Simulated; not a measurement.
# Ca3SnS (model cell, started as antiperovskite): phonons and vibrational spectra

Wanted: phonon frequencies of Ca3SnS (model cell, started as antiperovskite) and what follows from them.

Calculated with an electronic-structure code; DFT r2SCAN, scalar-relativistic, plane waves, PAW; PAW set soft_1.

The structure was built from a prototype and need not be the compound's stable phase.

**1. Starting point**

The structure is cubic, space group Pm-3m (No. 221). Conventional cell: a = 5.794 Å, b = 5.794 Å, c = 5.794 Å, α = 90.00°, β = 90.00°, γ = 90.00°. Sn has 12 Ca at 4.10 Å nearest. S has 6 Ca at 2.90 Å nearest. Ca has 2 S at 2.90 Å nearest. Farther neighbours and most contacts between anions are not listed.

**2. Relaxation**

Harmonic phonons are second derivatives at a point where the forces vanish, and they are wanted at zero stress, so atoms and cell are relaxed first.

The input, input.yaml:

```yaml
crystal:
  lattice:
    - [5.7936, 0.0, 0.0]
    - [0.0, 5.7936, 0.0]
    - [0.0, 0.0, 5.7936]
  atoms:
    - { symbol: Sn, position: [0.0, 0.0, 0.0] }
    - { symbol: S, position: [0.5, 0.5, 0.5] }
    - { symbol: Ca, position: [0.5, 0.5, 0.0] }
    - { symbol: Ca, position: [0.5, 0.0, 0.5] }
    - { symbol: Ca, position: [0.0, 0.5, 0.5] }
kpoints:
  mp_grid: { grid: [6, 6, 6] }
hamiltonian:
  xc: r2scan
  pseudopotentials: { kind: paw, paw: { folder: soft_1 } }
scf:
  occupations: { method: gaussian, width: 0.01 }
output:
  forces: true
  stress: true
  eigenvalues: true
  write_density: true
  write_potential: true
  elf: true
  volumetric_format: npy
relax:
  adjacent_minimum: "off"
  f_tol: 0.005
  max_steps: 80
  cell: { stress_tol: 0.05 }
```

Launch:

```sh
$ dft run input.yaml --threads 4 --pin off --max-ram 16384MiB --backend cpu --events-out ev --progress --plain --runs-dir out
```

Numbers of over 12 decimals in the logs are rounded to 6 here.

What it wrote:

```text
Engine: dft, aarch64-unknown-linux-gnu
Pseudopotentials: kind: paw
Pseudopotential: Sn, paw, valence charge 14, recommended cutoff 500 eV (meta_gga), soft_1/Sn.paw
Pseudopotential: S, paw, valence charge 6, recommended cutoff 500 eV (meta_gga), soft_1/S.paw
Pseudopotential: Ca, paw, valence charge 10, recommended cutoff 500 eV (meta_gga), soft_1/Ca.paw
Functional definition: r2SCAN
  parameter k0 = 0.174
  parameter k1 = 0.065
  parameter a1 = 4.9479
  exchange = r2scan_x(k0 = k0, k1 = k1, a1 = a1)
  correlation = r2scan_c
Crystal: 5 atoms, lattice volume = 194.467 Å³
Basis set: ecut = 500 eV, 4945 PW (Γ), exchange–correlation on 180×180×180 points (64 copies of the dense FFT grid, shifted against one another)
Bands: 30, of which v1, the nominal top of the filled ones, is band 25 counted from 1 (24 counted from 0)
Symmetry: 48 space group operations
Space group: Pm-3m (ITA 221), of the structure as read, at distance tolerance 5.8e-5 Å
k-points: 20 of 216
Non-local potential: Sn, projectors of the file, l = 0: 2, l = 1: 2, l = 2: 2, l = 3: 1
Non-local potential: S, projectors of the file, l = 0: 2, l = 1: 2, l = 2: 1
Non-local potential: Ca, projectors of the file, l = 0: 3, l = 1: 2, l = 2: 2
PAW form: soft (Blöchl's): semilocal exchange-correlation on the pseudo side does not see the compensation charge
PAW frozen core: Sn, regenerated for the run's functional (the file was generated under x = pbe(κ = 0.804, μ = 0.219515), c = pbe(β = 0.066725))
PAW frozen core: S, regenerated for the run's functional (the file was generated under x = pbe(κ = 0.804, μ = 0.219515), c = pbe(β = 0.066725))
PAW frozen core: Ca, regenerated for the run's functional (the file was generated under x = pbe(κ = 0.804, μ = 0.219515), c = pbe(β = 0.066725))
PAW one-centre angular grid: Sn, 590 points (default); XC on 160 Gauss nodes
PAW one-centre angular grid: S, 302 points (default); XC on 160 Gauss nodes
PAW one-centre angular grid: Ca, 302 points (default); XC on 160 Gauss nodes
Initial density: superposition of atomic densities (chi_scale 0.1, normalization cell, long waves kept (reshape's long-wave potential 0.00 eV rms))
Initial wavefunctions: pseudopotential atomic-orbital guess
Functional: x = r2scan, c = r2scan; τ floored in thin density (d = 2e-4 eV/Å³)
SCF iter   1: F=—  HF=-12414.728503 eV  |F-HF|=—  |Δ(HF+E_count)|=         —  Δρ=2.71e-2  dr2=2.22e0  dr2_τ=3.61e-2  ethr=3.10e-3  ⟨swp⟩=13.2  Hψ=3810  notcnv=0
preconditioner: auto → Resta (q_TF=auto, 2.176 Å⁻¹)  ε∞=6.6  [insulator: Δε(μ)=0.095 eV  Ē_g=4.220 eV  σ=0.010 eV  W_gap=1.00  n_scr=32 (ndim 8)  ℏωp=10.0 eV  f_vac=0.000  D(μ)=0.00/eV (n_scr^D=0)  ε∞_Penn≈6.6]
SCF iter   2: F=—  HF=-12414.594839 eV  |F-HF|=—  |Δ(HF+E_count)|=   1.34e-1  Δρ=1.23e-2  dr2=3.30e-1  dr2_τ=2.13e-2  ethr=3.10e-3  ⟨swp⟩=4.2  Hψ=1631  notcnv=0  defer=20
SCF iter   3: F=—  HF=-12414.692632 eV  |F-HF|=—  |Δ(HF+E_count)|=   9.78e-2  Δρ=5.69e-3  dr2=8.69e-2  dr2_τ=2.22e-3  ethr=6.61e-4  ⟨swp⟩=4.1  Hψ=1272  notcnv=0  defer=19
SCF iter   4: F=—  HF=-12414.747694 eV  |F-HF|=—  |Δ(HF+E_count)|=   5.51e-2  Δρ=1.24e-3  dr2=8.68e-3  dr2_τ=1.38e-4  ethr=1.74e-4  ⟨swp⟩=2.8  Hψ=844  notcnv=0  defer=18
SCF iter   5: F=—  HF=-12414.749656 eV  |F-HF|=—  |Δ(HF+E_count)|=   1.96e-3  Δρ=2.52e-4  dr2=2.72e-4  dr2_τ=1.17e-5  ethr=1.74e-5  ⟨swp⟩=3.8  Hψ=1028  notcnv=0  defer=19
SCF iter   6: F=—  HF=-12414.749884 eV  |F-HF|=—  |Δ(HF+E_count)|=   2.28e-4  Δρ=1.00e-4  dr2=4.42e-5  dr2_τ=8.83e-7  ethr=5.45e-7  ⟨swp⟩=3.0  Hψ=957  notcnv=0  defer=19
SCF iter   7: F=—  HF=-12414.749841 eV  |F-HF|=—  |Δ(HF+E_count)|=   4.22e-5  Δρ=2.33e-5  dr2=2.22e-6  dr2_τ=8.12e-8  ethr=8.84e-8  ⟨swp⟩=2.0  Hψ=747  notcnv=0  defer=19
SCF iter   8: F=—  HF=-12414.749842 eV  |F-HF|=—  |Δ(HF+E_count)|=   6.17e-7  Δρ=6.77e-6  dr2=2.79e-7  dr2_τ=3.73e-9  ethr=4.43e-9  ⟨swp⟩=2.0  Hψ=740  notcnv=0  defer=19
SCF iter   9: F=-12414.749842 eV  HF=-12414.749842 eV  |F-HF|=7.37e-9  |Δ(HF+E_count)|=   1.92e-9  Δρ=2.98e-6  dr2=2.68e-8  dr2_τ=1.53e-9  ethr=2.00e-10  ⟨swp⟩=20.0  Hψ=4784  notcnv=0
SCF 1 converged in 9 iterations: F = -12414.749842 eV  dr2 = 2.68e-8
  greatest PAW one-centre occupation: 0.995 electrons in one spin orbital (limit 2), on the Ca atom at site 3 (counted from 0), in its partial waves of l = 0
relax step   1: F+E_penalty+E_count = -12414.74984204 eV  Δ(F+E_penalty+E_count) = +0.000e0 eV  max|allowed force component| = 3.438e-29 eV/Å  Δτ_max = 0.0000 Å  P = -6.578 GPa  Ω = 194.467 Å³  (9 SCF iters, dr2 threshold 1.00e-7 eV, accepted)
Crystal: 5 atoms, lattice volume = 167.390 Å³
Basis set: ecut = 500 eV, 4169 PW (Γ), exchange–correlation on 180×180×180 points (64 copies of the dense FFT grid, shifted against one another)
Initial density: handed on by an earlier stage of this run
Initial wavefunctions: those handed on with the density
iter 1 solved again at ethr=2.25e-4 eV; its pass at ethr=3.10e-3 eV (dr2=1.12e-1 eV) is discarded
SCF iter   1: F=—  HF=-12415.507118 eV  |F-HF|=—  |Δ(HF+E_count)|=         —  Δρ=4.34e-3  dr2=1.14e-1  dr2_τ=4.14e-1  ethr=2.25e-4  ⟨swp⟩=1.9  Hψ=4217  notcnv=0
preconditioner: auto → Resta (q_TF=auto, 2.231 Å⁻¹)  ε∞=5.6  [insulator: Δε(μ)=0.065 eV  Ē_g=5.033 eV  σ=0.010 eV  W_gap=1.00  n_scr=26 (ndim 8)  ℏωp=10.7 eV  f_vac=0.000  D(μ)=0.00/eV (n_scr^D=0)  ε∞_Penn≈5.6]
SCF iter   2: F=—  HF=-12415.679594 eV  |F-HF|=—  |Δ(HF+E_count)|=   1.72e-1  Δρ=2.41e-3  dr2=1.80e-2  dr2_τ=1.42e-3  ethr=2.25e-4  ⟨swp⟩=3.2  Hψ=1304  notcnv=0
SCF iter   3: F=—  HF=-12415.683826 eV  |F-HF|=—  |Δ(HF+E_count)|=   4.23e-3  Δρ=9.26e-4  dr2=1.74e-3  dr2_τ=2.91e-5  ethr=3.59e-5  ⟨swp⟩=3.0  Hψ=963  notcnv=0
SCF iter   4: F=—  HF=-12415.685676 eV  |F-HF|=—  |Δ(HF+E_count)|=   1.85e-3  Δρ=3.86e-4  dr2=3.14e-4  dr2_τ=3.10e-5  ethr=3.47e-6  ⟨swp⟩=3.0  Hψ=1188  notcnv=0
SCF iter   5: F=—  HF=-12415.686154 eV  |F-HF|=—  |Δ(HF+E_count)|=   4.77e-4  Δρ=1.36e-4  dr2=3.41e-5  dr2_τ=1.04e-6  ethr=6.29e-7  ⟨swp⟩=2.0  Hψ=960  notcnv=0
SCF iter   6: F=—  HF=-12415.686190 eV  |F-HF|=—  |Δ(HF+E_count)|=   3.58e-5  Δρ=5.99e-5  dr2=6.86e-6  dr2_τ=2.79e-7  ethr=6.81e-8  ⟨swp⟩=2.3  Hψ=866  notcnv=0
SCF iter   7: F=-12415.686204 eV  HF=-12415.686204 eV  |F-HF|=2.18e-7  |Δ(HF+E_count)|=   1.44e-5  Δρ=8.79e-6  dr2=1.82e-7  dr2_τ=7.73e-9  ethr=1.00e-9  ⟨swp⟩=13.0  Hψ=5228  notcnv=0
SCF 2 converged in 7 iterations: F = -12415.686204 eV  dr2 = 1.82e-7
  greatest PAW one-centre occupation: 0.995 electrons in one spin orbital (limit 2), on the Ca atom at site 4 (counted from 0), in its partial waves of l = 0
[...]
iter 1 solved again at ethr=3.72e-4 eV; its pass at ethr=3.10e-3 eV (dr2=1.86e-1 eV) is discarded
SCF iter   1: F=—  HF=-12415.618382 eV  |F-HF|=—  |Δ(HF+E_count)|=         —  Δρ=5.75e-3  dr2=1.88e-1  dr2_τ=5.05e-1  ethr=3.72e-4  ⟨swp⟩=1.2  Hψ=3971  notcnv=0
preconditioner: auto → Resta (q_TF=auto, 2.292 Å⁻¹)  ε∞=5.7  [insulator: Δε(μ)=0.020 eV  Ē_g=5.393 eV  σ=0.010 eV  W_gap=0.84  n_scr=26 (ndim 8)  ℏωp=11.6 eV  f_vac=0.000  D(μ)=0.93/eV (n_scr^D=0)  ε∞_Penn≈5.7]
SCF iter   2: F=—  HF=-12415.921565 eV  |F-HF|=—  |Δ(HF+E_count)|=   3.03e-1  Δρ=2.84e-3  dr2=2.39e-2  dr2_τ=1.95e-3  ethr=3.72e-4  ⟨swp⟩=3.1  Hψ=1286  notcnv=0
SCF iter   3: F=—  HF=-12415.924298 eV  |F-HF|=—  |Δ(HF+E_count)|=   2.73e-3  Δρ=1.12e-3  dr2=1.93e-3  dr2_τ=4.84e-5  ethr=4.78e-5  ⟨swp⟩=3.0  Hψ=900  notcnv=0
SCF iter   4: F=—  HF=-12415.926490 eV  |F-HF|=—  |Δ(HF+E_count)|=   2.19e-3  Δρ=3.95e-4  dr2=3.69e-4  dr2_τ=2.62e-5  ethr=3.87e-6  ⟨swp⟩=3.1  Hψ=1397  notcnv=0  defer=10
SCF iter   5: F=—  HF=-12415.926781 eV  |F-HF|=—  |Δ(HF+E_count)|=   2.91e-4  Δρ=1.05e-4  dr2=2.62e-5  dr2_τ=4.73e-7  ethr=7.38e-7  ⟨swp⟩=2.0  Hψ=820  notcnv=0  defer=10
SCF iter   6: F=—  HF=-12415.926798 eV  |F-HF|=—  |Δ(HF+E_count)|=   1.64e-5  Δρ=4.09e-5  dr2=3.01e-6  dr2_τ=1.66e-7  ethr=5.24e-8  ⟨swp⟩=2.2  Hψ=854  notcnv=0  defer=10
SCF iter   7: F=-12415.926802 eV  HF=-12415.926802 eV  |F-HF|=2.33e-7  |Δ(HF+E_count)|=   4.20e-6  Δρ=1.24e-5  dr2=2.36e-7  dr2_τ=1.28e-8  ethr=1.00e-9  ⟨swp⟩=15.2  Hψ=5376  notcnv=0
SCF 3 converged in 7 iterations: F = -12415.926802 eV  dr2 = 2.36e-7
  Residual-converged pass: ⟨swp⟩=1.0  Hψ=680  notcnv=0  max |occ|·‖R‖ = 7.1e-9 eV (tolerance 1.0e-8 eV)  dr2=2.36e-7  dr2_τ=1.28e-8  dr2_onsite=1.12e-8  max |Δocc| = 6.4e-68
relax step   3: F+E_penalty+E_count = -12415.92680199 eV  Δ(F+E_penalty+E_count) = -2.406e-1 eV  max|allowed force component| = 1.967e-29 eV/Å  Δτ_max = 0.0000 Å  P = +1.854 GPa  Ω = 142.374 Å³  energy of the carried Pulay correction = +4.088e-3 eV  (7 SCF iters, dr2 threshold 5.00e-7 eV, accepted)
[...]
relax step   4: F+E_penalty+E_count = -12415.95713566 eV  Δ(F+E_penalty+E_count) = -3.033e-2 eV  max|allowed force component| = 4.401e-29 eV/Å  Δτ_max = 0.0000 Å  P = -0.348 GPa  Ω = 149.376 Å³  energy of the carried Pulay correction = +3.466e-3 eV  (7 SCF iters, dr2 threshold 5.00e-7 eV, accepted)
[...]
relax step   5: F+E_penalty+E_count = -12415.95857140 eV  Δ(F+E_penalty+E_count) = -1.436e-3 eV  max|allowed force component| = 6.942e-30 eV/Å  Δτ_max = 0.0000 Å  P = -0.021 GPa  Ω = 148.224 Å³  energy of the carried Pulay correction = +3.567e-3 eV  (5 SCF iters, dr2 threshold 3.03e-7 eV, accepted)
Basis set: ecut = 500 eV, 3791 PW (Γ), exchange–correlation on 160×160×160 points (64 copies of the dense FFT grid, shifted against one another)
Initial wavefunctions: pseudopotential atomic-orbital guess (no wavefunctions were taken with the density)
iter 1 solved again at ethr=6.52e-7 eV; its pass at ethr=3.10e-3 eV (dr2=3.26e-4 eV) is discarded
SCF iter   1: F=—  HF=-12415.955566 eV  |F-HF|=—  |Δ(HF+E_count)|=         —  Δρ=2.70e-4  dr2=7.38e-6  dr2_τ=3.48e-5  ethr=6.52e-7  ⟨swp⟩=3.5  Hψ=5319  notcnv=0
preconditioner: auto → Resta (q_TF=auto, 2.276 Å⁻¹)  ε∞=5.4  [insulator: Δε(μ)=0.270 eV  Ē_g=5.428 eV  σ=0.010 eV  W_gap=1.00  n_scr=26 (ndim 8)  ℏωp=11.4 eV  f_vac=0.000  D(μ)=0.00/eV (n_scr^D=0)  ε∞_Penn≈5.4]
SCF iter   2: F=—  HF=-12415.955585 eV  |F-HF|=—  |Δ(HF+E_count)|=   1.98e-5  Δρ=1.41e-4  dr2=2.02e-6  dr2_τ=3.92e-6  ethr=1.48e-8  ⟨swp⟩=2.2  Hψ=1001  notcnv=0
SCF iter   3: F=—  HF=-12415.955595 eV  |F-HF|=—  |Δ(HF+E_count)|=   1.01e-5  Δρ=2.80e-6  dr2=1.11e-8  dr2_τ=3.67e-9  ethr=4.05e-9  ⟨swp⟩=2.0  Hψ=1100  notcnv=0
SCF iter   4: F=—  HF=-12415.955596 eV  |F-HF|=—  |Δ(HF+E_count)|=   2.01e-8  Δρ=1.28e-6  dr2=3.21e-9  dr2_τ=1.05e-10  ethr=2.21e-11  ⟨swp⟩=2.4  Hψ=1041  notcnv=0
SCF iter   5: F=—  HF=-12415.955596 eV  |F-HF|=—  |Δ(HF+E_count)|=   6.10e-9  Δρ=4.65e-7  dr2=4.65e-10  dr2_τ=3.01e-11  ethr=6.41e-12  ⟨swp⟩=2.0  Hψ=1040  notcnv=0
SCF iter   6: F=-12415.955596 eV  HF=-12415.955596 eV  |F-HF|=1.46e-11  |Δ(HF+E_count)|=  5.33e-10  Δρ=1.50e-7  dr2=4.89e-11  dr2_τ=2.20e-12  ethr=1.00e-12  ⟨swp⟩=5.5  Hψ=3304  notcnv=0
SCF 6 converged in 6 iterations: F = -12415.955596 eV  dr2 = 4.89e-11
relax step   6: F+E_penalty+E_count = -12415.95559551 eV  Δ(F+E_penalty+E_count) = +2.976e-3 eV  max|allowed force component| = 8.230e-30 eV/Å  Δτ_max = 0.0000 Å  P = -0.025 GPa  Ω = 148.224 Å³  stress off target by 2.54e-2 GPa  SCF on the basis re-selected at this cell (its energy is not comparable with the rows above)  (6 SCF iters)
basis re-selected at this cell: Δ(F+E_penalty+E_count) = +2.976e-3 eV, ΔP = -0.004 GPa vs the last step (what re-selecting the basis moved, of the pressure what is left beyond the Pulay correction that the steps carried, after the strain that the cell walked since its last selection, with what the two solves' SCF thresholds leave and, on support functions, any second-order correction that the steps lacked; it is no measure of the basis error at this ecutwfc). The dense FFT grid was sized anew with the basis: this SCF ran on 40×40×40 points, the steps before it on 45×45×45, so part of this shift can come from that change (see relax.cell in the input reference). [rest of the remark cut]
SCF converged after 6 iterations
Free energy (F): -12415.955596 eV
Harris-Foulkes:  -12415.955596 eV  (|F-HF|=1.46e-11)
Internal energy: -12415.955596 eV  (E = F + TS)
E sigma→0 (E₀):  -12415.955596 eV
Fermi energy:    7.718742 eV
--- Per-component energies (eV) ---
  E_band       = -609.329099
  E_kinetic    = 1036.648400
  E_local      = -3668.856465  (includes V_loc(G=0)·N_el)
  E_nonlocal   = 447.059013
  E_hartree    = 1400.982756
  E_xc         = -579.768655
  E_vxc        = -712.056482  (∫ρ·V_xc dr)
  E_paw        = -7627.009676  (= ΣΔE_a)
  E_vpaw       = -555.940367  (= ΣTr[D̂ρ^β])
  E_aug_tail   = 0.000084  (compensation charges beyond the density's cutoff)
  E_vtau       = 41.851370  (kinetic-family band-sum trace: ∫τ·v_τ [+ j·A + Jᵃ·Aᵃ] dr)
  E_ewald      = -3424.974611
  E_core_change = -0.036442  (= ΣΔE_core)
  E_smearing   = -0.000000  (= −TS)
  E_closure    = 0.000000  (closes the sum)
  Σ components = -12415.955596   (vs F -12415.955596, Δ=0.00e0)
--- Forces (eV/Å), atoms counted from 1 ---
  atom   1  Sn     0.00000000    -0.00000000     0.00000000
  atom   2  S      0.00000000     0.00000000     0.00000000
  atom   3  Ca     0.00000000     0.00000000     0.00000000
  atom   4  Ca     0.00000000     0.00000000    -0.00000000
  atom   5  Ca     0.00000000     0.00000000     0.00000000
  max |Σ_I F_I| component: 1.67e-29 eV/Å
--- Stress (GPa, compression-positive) ---
       -0.025378      -0.000000      -0.000000
       -0.000000      -0.025378      -0.000000
       -0.000000      -0.000000      -0.025378
  P = ⅓ Tr σ = -0.0254 GPa (-0.254 kbar)
--- Band table (eV; the first three rows and the last of 20) ---
  k-point 0: bands = [... 21 lower, 2.9224, 7.5836, 7.5836, 7.5836, 7.8538, 7.8538, 7.9483, 7.9483, ... 1 higher]
  k-point 1: bands = [... 21 lower, 2.8987, 6.3959, 7.1547, 7.1547, 8.0094, 8.0187, 8.4132, 8.5870, ... 1 higher]
  k-point 2: bands = [... 21 lower, 2.8523, 5.3008, 6.8134, 6.8134, 8.1495, 8.4454, 8.9928, 9.4761, ... 1 higher]
  k-point 19: bands = [... 21 lower, 1.6515, 5.8769, 5.8769, 5.8769, 8.8824, 8.8824, 8.8824, 10.1322, ... 1 higher]
--- Relaxed structure (5 steps of the walk, 5 accepted, 1 SCFs on fresh bases) ---
  F+E_penalty+E_count = -12415.95559551 eV   max|allowed force component| = 8.230e-30 eV/Å   (the final SCF, on the basis selected at the relaxed cell)
  cell:  # Å, volume = 148.2243 Å³
    - [5.292243, 0, 0]
    - [0, 5.292243, 0]
    - [0, 0, 5.292243]
  atoms:
    - { symbol: Sn, position: [0, 0, 0] }
    - { symbol: S, position: [0.5, 0.5, 0.5] }
    - { symbol: Ca, position: [0.5, 0.5, 0] }
    - { symbol: Ca, position: [0.5, 0, 0.5] }
    - { symbol: Ca, position: [0, 0.5, 0.5] }
```

Wall time 30 s (4 threads of Arm Neoverse V1, shared host); peak memory 0.97 GiB; 1.9 min of CPU time.

Step by step:

```csv
step,energy less that of the first step (eV),largest force component (eV/Å),pressure (GPa),volume (Å³)
1,0.0000,0.0000,-6.58,194.47
2,-0.9364,0.0000,-4.06,167.39
3,-1.1770,0.0000,1.85,142.37
4,-1.2073,0.0000,-0.35,149.38
5,-1.2087,0.0000,-0.02,148.22
6*,-1.2058,0.0000,-0.03,148.22
```

Relaxation steps marked * repeat the geometry before them on a plane-wave basis chosen anew for their cell, so energy and pressure can jump there.

Forces are held to the 48 operations that the run works with; a distortion that breaks them can't arise in this run.

```csv
"conventional cell, symmetrised",before,after,change
a (Å),5.794,5.292,-8.7 %
b (Å),5.794,5.292,-8.7 %
c (Å),5.794,5.292,-8.7 %
volume (Å³/atom),38.89,29.64,-23.8 %
```

The relaxed structure:

```
Sn S Ca
1.0
     5.29224    0.00000    0.00000
     0.00000    5.29224    0.00000
     0.00000    0.00000    5.29224
Sn S Ca
1 1 3
Cartesian
  0.0000 0.0000 0.0000
  2.6461 2.6461 2.6461
  2.6461 2.6461 0.0000
  2.6461 0.0000 2.6461
  0.0000 2.6461 2.6461
```

Numbers from this step:

```
pressure           : -0.02538 GPa
gap on the k-mesh  : 0.2702 eV
volume per atom    : 29.64 Å³
direct gap on mesh : 0.2702 eV
```

Electrostatic potential energy in the ac plane at fractional y = 0.500, with atoms of S and Ca within 0.2 Å of it. With pseudopotentials it is smooth inside the atoms' cores, unlike the true potential.

Ten even steps from '0' (-61 eV) to '9' (10 eV), each cell a mean:
```
999986200489999
999998544689999
999998878899999
999999989999999
788999888999988
357998644799864
026897343489840
016896344488740
147897433689852
678999767899886
889999999999998
999999888999999
999998766789999
999987412589999
999986100379999
```
Columns run along a (5.3 Å; values clipped at the 3rd and 97th percentile), rows up along c (5.3 Å). Atoms in or near the plane, at fractional coordinates: S at (0.50, 0.50), Ca at (0.50, 0.00), Ca at (0.00, 0.50).

Valence density in the ac plane at fractional y = 0.500, with atoms of S and Ca within 0.2 Å of it. It is the smooth field of the valence electrons, not physical close to the nuclei.

Values in e/Å³, 15 rows by 15 columns, each cell a mean:
```
0.0 0.0 0.0 0.0 0.1 0.9 3.3 5.3 4.7 2.1 0.4 0.1 0.0 0.0 0.0
0.0 0.0 0.0 0.0 0.1 0.4 1.3 2.3 2.0 0.8 0.2 0.1 0.0 0.0 0.0
0.0 0.0 0.0 0.0 0.1 0.1 0.3 0.5 0.5 0.2 0.1 0.0 0.0 0.0 0.0
0.1 0.1 0.0 0.0 0.1 0.1 0.2 0.3 0.3 0.2 0.1 0.1 0.0 0.1 0.1
0.4 0.3 0.1 0.1 0.1 0.3 0.5 0.6 0.6 0.4 0.2 0.1 0.1 0.2 0.4
2.6 1.5 0.5 0.2 0.2 0.6 1.0 1.1 1.1 0.8 0.4 0.2 0.2 0.8 2.1
5.6 3.5 1.1 0.3 0.4 0.8 1.0 0.7 0.8 1.1 0.6 0.3 0.5 2.0 4.7
6.2 4.0 1.3 0.3 0.4 0.9 1.0 0.5 0.7 1.1 0.6 0.3 0.5 2.3 5.3
4.0 2.4 0.7 0.2 0.3 0.7 1.1 1.0 1.0 1.0 0.5 0.2 0.3 1.3 3.3
1.1 0.6 0.2 0.1 0.2 0.4 0.7 0.9 0.8 0.6 0.3 0.1 0.1 0.4 0.9
0.1 0.1 0.1 0.1 0.1 0.2 0.3 0.4 0.4 0.2 0.1 0.1 0.1 0.1 0.1
0.0 0.0 0.0 0.0 0.1 0.1 0.2 0.3 0.3 0.2 0.1 0.0 0.0 0.0 0.0
0.0 0.0 0.0 0.0 0.1 0.2 0.7 1.3 1.1 0.5 0.1 0.0 0.0 0.0 0.0
0.0 0.0 0.0 0.0 0.1 0.6 2.4 4.0 3.5 1.5 0.3 0.1 0.0 0.0 0.0
0.0 0.0 0.0 0.0 0.1 1.1 4.0 6.2 5.6 2.6 0.4 0.1 0.0 0.0 0.0
```
Columns run along a (5.3 Å), rows up along c (5.3 Å). Atoms in or near the plane, at fractional coordinates: S at (0.50, 0.50), Ca at (0.50, 0.00), Ca at (0.00, 0.50).

ELF in the ac plane at fractional y = 0.500, with atoms of S and Ca within 0.2 Å of it. It is the smooth field of the valence electrons, not physical close to the nuclei.

Ten even steps from '0' (0.03) to '9' (0.85), each cell a mean:
```
221017999940022
211003899610012
000000233100000
000013333321000
530048999972014
984169988993169
996169613893399
997169501893399
995169856993289
861059999983037
100035666641001
000000111100000
110001576400011
221006999830012
321018999950022
```
Columns run along a (5.3 Å), rows up along c (5.3 Å). Atoms in or near the plane, at fractional coordinates: S at (0.50, 0.50), Ca at (0.50, 0.00), Ca at (0.00, 0.50).

In this step the volume went from 38.89 to 29.64 Å³/atom.

**3. Relaxation**

The relaxation is repeated from its end on the same settings, as a check that it has come to rest.

input.yaml, as its differences from that of step 2:

```diff
@@ -2,5 +2,5 @@
   lattice:
-    - [5.7936, 0.0, 0.0]
-    - [0.0, 5.7936, 0.0]
-    - [0.0, 0.0, 5.7936]
+    - [5.2922434723, 0.0, 0.0]
+    - [0.0, 5.2922434723, 0.0]
+    - [0.0, 0.0, 5.2922434723]
   atoms:
```

What it wrote:

```text
[...]
Crystal: 5 atoms, lattice volume = 148.224 Å³
Basis set: ecut = 500 eV, 3791 PW (Γ), exchange–correlation on 160×160×160 points (64 copies of the dense FFT grid, shifted against one another)
Bands: 30, of which v1, the nominal top of the filled ones, is band 25 counted from 1 (24 counted from 0)
Symmetry: 48 space group operations
[...]
k-points: 20 of 216
[...]
cell:  # Å, volume = 148.2243 Å³
    - [5.2922434723, 0.0, 0.0]
    - [0.0, 5.2922434723, 0.0]
    - [0.0, 0.0, 5.2922434723]
  atoms:
    - { symbol: Sn, position: [0.0, 0.0, 0.0] }
    - { symbol: S, position: [0.500000, 0.500000, 0.500000] }
    - { symbol: Ca, position: [0.500000, 0.500000, 0.0] }
    - { symbol: Ca, position: [0.500000, 0.0, 0.500000] }
    - { symbol: Ca, position: [0.0, 0.500000, 0.500000] }
[key lines of the parts left out:]
SCF converged after 5 iterations
Free energy (F): -12415.955596 eV
Fermi energy:    7.718743 eV
P = ⅓ Tr σ = -0.0254 GPa (-0.254 kbar)
```

Elapsed: 9.8 s, on 4 threads; peak memory 0.71 GiB.

Little changed from the start: no atom moved by 0.005 Å and no cell edge by 0.1 %.

In this step the volume went from 29.64 to 29.64 Å³/atom.

(Part 1 of 2 ends here.)

[Logs are printed without paths, hosts, clocks, repeated set-up lines and the standing remarks that a program may print on its own settings, such as how far it seeks lower states.]

[Hosts, paths, dates, database ids (printed as entryN), source tags and the programs' standing remarks are cut or masked in the printed files.]
